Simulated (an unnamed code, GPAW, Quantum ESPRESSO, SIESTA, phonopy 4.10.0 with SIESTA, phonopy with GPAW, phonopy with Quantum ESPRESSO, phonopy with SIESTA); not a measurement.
# SrBe3 (Pm-3m): zone-centre modes from displaced atoms, part 2 of 2

Aim: the zone-centre modes of SrBe3 (Pm-3m) from the forces on displaced atoms, in more than one program.

Quantum ESPRESSO 7.5; DFT PBE, plane waves, GBRV ultrasoft pseudopotentials (first level; the others are named where they enter).

So far, highest optical zone-centre mode (no LO-TO term) (cm⁻¹): step 5 (from forces to phonons, Quantum ESPRESSO PBE (own cell)) 321; step 8 (force constants by phonopy, GPAW PBE (own cell)) 321.

The structure was built from a prototype and need not be the compound's stable phase.

## Step 10: Forces on displaced atoms, SIESTA PBE DZP

Strictly confined atomic orbitals (DZP) keep the basis small; forces then carry an error of the basis and a ripple from the real-space grid.

This step: DFT PBE, numerical atomic orbitals (DZP), PseudoDojo norm-conserving pseudopotentials converted to PSML (SIESTA 5.4.2).

forces.py

```python
import os
import numpy as np
from ase.io import read, write
from ase.units import Rydberg
from ase.calculators.siesta import Siesta
from ase.calculators.siesta.parameters import Species
from glob import glob

def calculator(label):
    return Siesta(label='siesta', directory=label, command='mpirun -n 4 siesta < PREFIX.fdf > PREFIX.out', xc='PBE', basis_set='DZP',
                  energy_shift=0.01 * Rydberg, mesh_cutoff=800 * Rydberg, spin='non-polarized', pseudo_path=os.path.abspath('pseudo'), symlink_pseudos=True,
                  species=[Species(symbol=e, basis_set='DZP', pseudopotential=e + '.psml') for e in ['Sr', 'Be']],
                  fdf_arguments={'kgrid.MonkhorstPack': ['10 0 0 0.0', '0 10 0 0.0', '0 0 10 0.0'], 'SCF.DM.Tolerance': 1e-6, 'MaxSCFIterations': 200, 'SCF.MustConverge': True,
                                 'ElectronicTemperature': '0.1 eV', 'SCF.Mixer.Weight': 0.2, 'SCF.Mixer.History': 8, 'Diag.ParallelOverK': True, 'PAO.Polarization.NonPerturbative': True,
                                 'Grid.CellSampling': ['0.5 0.5 0.0', '0.5 0.0 0.5', '0.0 0.5 0.5']})

forces = []
for name in sorted(glob('POSCAR-*')):
    atoms = read(name, format='vasp')
    atoms.calc = calculator(name.replace('POSCAR', 'disp'))
    forces.append(atoms.get_forces())
    print(name, 'energy', round(atoms.get_potential_energy(), 6), 'eV  largest force', round(float(abs(forces[-1]).max()), 5), 'eV/A', flush=True)
np.save('forces.npy', np.array(forces))
```

POSCAR

```
Sr Be
 1.0000000000000000
     4.2282153000000013    0.0000000000000000    0.0000000000000000
     0.0000000000000000    4.2282153000000013    0.0000000000000000
     0.0000000000000000    0.0000000000000000    4.2282153000000013
 Sr  Be 
   1   3
Direct
  0.0000000000000000  0.0000000000000000  0.0000000000000000
  0.0000000000000000  0.5000000000000000  0.5000000000000000
  0.5000000000000000  0.0000000000000000  0.5000000000000000
  0.5000000000000000  0.5000000000000000  0.0000000000000000
```

displace.py

```python
import phonopy
from phonopy.interface.calculator import read_crystal_structure, write_supercells_with_displacements

cell, info = read_crystal_structure('POSCAR', interface_mode='vasp')
ph = phonopy.Phonopy(cell, supercell_matrix=[1, 1, 1], primitive_matrix='P')
ph.generate_displacements(distance=0.02)
write_supercells_with_displacements('vasp', ph.supercell, ph.supercells_with_displacements)
ph.save('phonopy_disp.yaml')
print(len(ph.supercells_with_displacements), 'displaced supercells of', len(ph.supercell), 'atoms')
```

Started as:

```console
python displace.py
python forces.py
```

Hardware: 4 MPI ranks of Arm Neoverse N1, shared host.

Worked out from the results:

| Quantity | Value |
| --- | --- |
| net force left over, by displaced cell | 1.00e-4, 2.00e-5 eV/Å |

The largest force components lie between 0.065 and 0.17 eV/Å.

## Step 11: From forces to phonons, SIESTA PBE DZP

phonons.py

```python
import numpy as np
import phonopy

ph = phonopy.load('phonopy_disp.yaml', produce_fc=False, is_nac=False)
f = np.load('forces.npy')
ph.forces = f - f.mean(axis=1, keepdims=True)
ph.produce_force_constants()
ph.symmetrize_force_constants()
ph.run_qpoints([[0, 0, 0]])
print('THz', np.round(ph.qpoints.frequencies[0], 3))
ph.set_irreps([0, 0, 0], degeneracy_tolerance=0.05)
ph.show_irreps()
```

Started as:

```console
python phonons.py
```

Numbers from this step:

| Property | Result |
| --- | --- |
| highest optical zone-centre mode (no LO-TO term) | 359.1 cm⁻¹ |
| lowest optical zone-centre mode | -411.8 cm⁻¹ |

No LO-TO term; unit eigenvectors of the mass-weighted matrix. Modes at Γ, with each element's share of the kinetic energy (negative means imaginary):

```
mode  frequency (cm⁻¹)  symmetry  Sr %  Be %
   1            -411.8       T1u     2    98
   2            -411.8       T1u     2    98
   3            -411.8       T1u     2    98
   4               0.0       T1u    76    24
   5               0.0       T1u    76    24
   6               0.0       T1u    76    24
   7             300.1       T2u     0   100
   8             300.1       T2u     0   100
   9             300.1       T2u     0   100
  10             359.1       T1u    22    78
  11             359.1       T1u    22    78
  12             359.1       T1u    22    78
```

Displacements in mode 2 (-411.8 cm⁻¹), the largest set to 1:
```
Sr1  0.00  0.01 -0.05
Be2  0.00  0.07 -0.26
Be3  0.00 -0.26 -0.26
Be4  0.00  0.07  1.00
```

Displacements in mode 12 (359.1 cm⁻¹), the largest set to 1:
```
Sr1  0.00 -0.02 -0.25
Be2  0.00  0.07  1.00
Be3  0.00  0.03  1.00
Be4  0.00  0.07  0.41
```

The highest optical mode goes from 321 cm⁻¹ in the first level to 359 cm⁻¹ in the same cell.

## Step 12: The two compared: Quantum ESPRESSO PBE GBRV ultrasoft 45 (own cell) and SIESTA PBE DZP

Numbers from this step:

```
root-mean-square difference : 63.53 cm⁻¹
largest difference          : 102.0 cm⁻¹
```

Optical modes, paired by symmetry label. Frequencies side by side, by row:

```
q (reciprocal lattice)  mode  Quantum ESPRESSO PBE GBRV ultrasoft 45 (own cell) (cm⁻¹)  SIESTA PBE DZP (cm⁻¹)
                 0 0 0     1                                                    -309.8                 -411.8
                 0 0 0     2                                                    -309.8                 -411.8
                 0 0 0     3                                                    -309.8                 -411.8
                 0 0 0     7                                                     285.2                  300.1
                 0 0 0     8                                                     285.2                  300.1
                 0 0 0     9                                                     285.2                  300.1
                 0 0 0    10                                                     320.6                  359.1
                 0 0 0    11                                                     320.6                  359.1
                 0 0 0    12                                                     320.6                  359.1
```

The largest difference on the solved modes is 102.0 cm⁻¹, 32 % of the first level's highest frequency, on a mode that goes from 310i to 412i cm⁻¹.

## Step 13: The ladder

Results are set side by side.

Optical modes at the zone centre, no LO-TO term. Levels:

```
                                            level  volume (Å³/atom)  highest (cm⁻¹)  median (cm⁻¹)  lowest optical (cm⁻¹)  imaginary modes
Quantum ESPRESSO PBE GBRV ultrasoft 45 (own cell)              18.9           320.6          285.2                 -309.8                3
                          GPAW PBE 650 (own cell)             19.02           320.8          288.4                 -310.9                3
                                   SIESTA PBE DZP              18.9           359.1          300.1                 -411.8                3
```

The highest mode spans 320.6 to 359.1 cm⁻¹ over the rows.

## Step 14: What came out

```yaml
space_group_after_relaxation: Pm-3m
highest_and_lowest_optical_mode_quantum_espresso_pbe_gbrv_ultrasoft_45_own_cell: 321 and -310 cm⁻¹
highest_and_lowest_optical_mode_gpaw_pbe_650_own_cell: 321 and -311 cm⁻¹
highest_and_lowest_optical_mode_siesta_pbe_dzp: 359 and -412 cm⁻¹
highest_optical_zone_centre_mode_no_lo_to_term_first_level: 320.6 cm⁻¹
```

**Reading.** With Quantum ESPRESSO PBE the optical modes of SrBe3 at the zone centre run from 310i to 321 cm⁻¹, so the structure is a saddle point at this level. In the first level's cell, SIESTA PBE DZP misses Quantum ESPRESSO PBE GBRV ultrasoft 45 by 20 % of its highest frequency (root mean square). Each in its own relaxed cell, GPAW PBE 650 misses Quantum ESPRESSO PBE GBRV ultrasoft 45 by 0.62 % of its highest frequency (root mean square). GPAW PBE 650 (own cell) and SIESTA PBE DZP stand 20 % apart by the same measure. Imaginary modes count as negative numbers here; near zero a small change of the force constants moves a frequency far, so these shares overstate differences in soft modes and another measure could rank the levels otherwise. Every level has imaginary modes at the zone centre, so this structure is a saddle point. These are harmonic frequencies at zero temperature: anharmonic shifts and linewidths and thermal expansion are left out. In a metal the frequencies hang on the k mesh and the smearing, most of all near Kohn anomalies. The structure is a hypothetical one, built on a prototype. The electrons are smeared by 0.1 eV in the forces, which acts like an electron temperature; in a metal or semimetal, modes can move by several per cent with it and with the k mesh.

[Host names and launcher messages were left out of these logs when they were recorded.]

[Logs are printed without paths, hosts, clocks, repeated set-up lines and the standing remarks that a program may print on its own settings, such as how far it seeks lower states.]

[Hosts, paths, dates, database ids (printed as entryN), source tags and the programs' standing remarks are cut or masked in the printed files.]
